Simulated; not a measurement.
Entries from a set of simulations; values are calculated unless marked as measured.

**The 2H-MoS2 bilayer (2H stacking) under a gate**

The cell holds 6 atoms: 4 S and 2 Mo. Its edges and angles: a = 3.152 Å, b = 3.152 Å, c = 48.695 Å, α = 90.0°, β = 90.0°, γ = 120.0°. Regions: layer 1: 2H-MoS2, 3 atoms (2 S and 1 Mo); layer 2: 2H-MoS2, 3 atoms (2 S and 1 Mo). Vacuum lies along c.

```yaml
method: plane-wave DFT, PBE-D3(BJ), built-in PAW (and 2 further levels or steps)
program: unnamed code
settings_of_one_run: cutoff 420 eV, 54×54×1 k-mesh, Fermi-Dirac occupations, smearing width 0.02585 eV, 2 layers, stack 2H-MoS2 bilayer (2H stacking), gates one, above, added electrons 0, distance from the layer to a gate 5 Å
cost: 12 runs, 23 min in all on 8 threads of Arm Neoverse V2, shared host (the runs of this entry)
notes: The program’s warnings: xc potential rough in thin density.
gap_with_uncharged_gates: 1.21 eV
gate_voltage_at_10x1e13_holes_per_cm2: -8.37 V
gate_voltage_at_10x1e13_electrons_per_cm2: +7.75 V
total_capacitance_near_6p5x1e13_holes_per_cm2: 2.07 µF/cm²
```

Putting 10×10¹³ holes per cm² on the layer takes -8.37 V on the gate; how far the Fermi level moves against the bands is taken for single layers without spin and with an even electron count alone. Between the first holes and the first electrons the voltage runs over 2.70 V: the drop across the plates for that charge, plus the way of the Fermi level through the region of the 1.21 eV gap. The zero of the voltage lies where the smearing puts the uncharged Fermi level.

[Logs are printed without paths, hosts, clocks, repeated set-up lines and the standing remarks that a program may print on its own settings, such as how far it seeks lower states.]

[Hosts, paths, dates, database ids (printed as entryN), source tags and the programs' standing remarks are cut or masked in the printed files.]

[Maps of the electrostatic potential energy from the program leave out the sawtooth potential of an applied field or a dipole correction, so their vacuum need not be flat; planar profiles and work functions include it.]
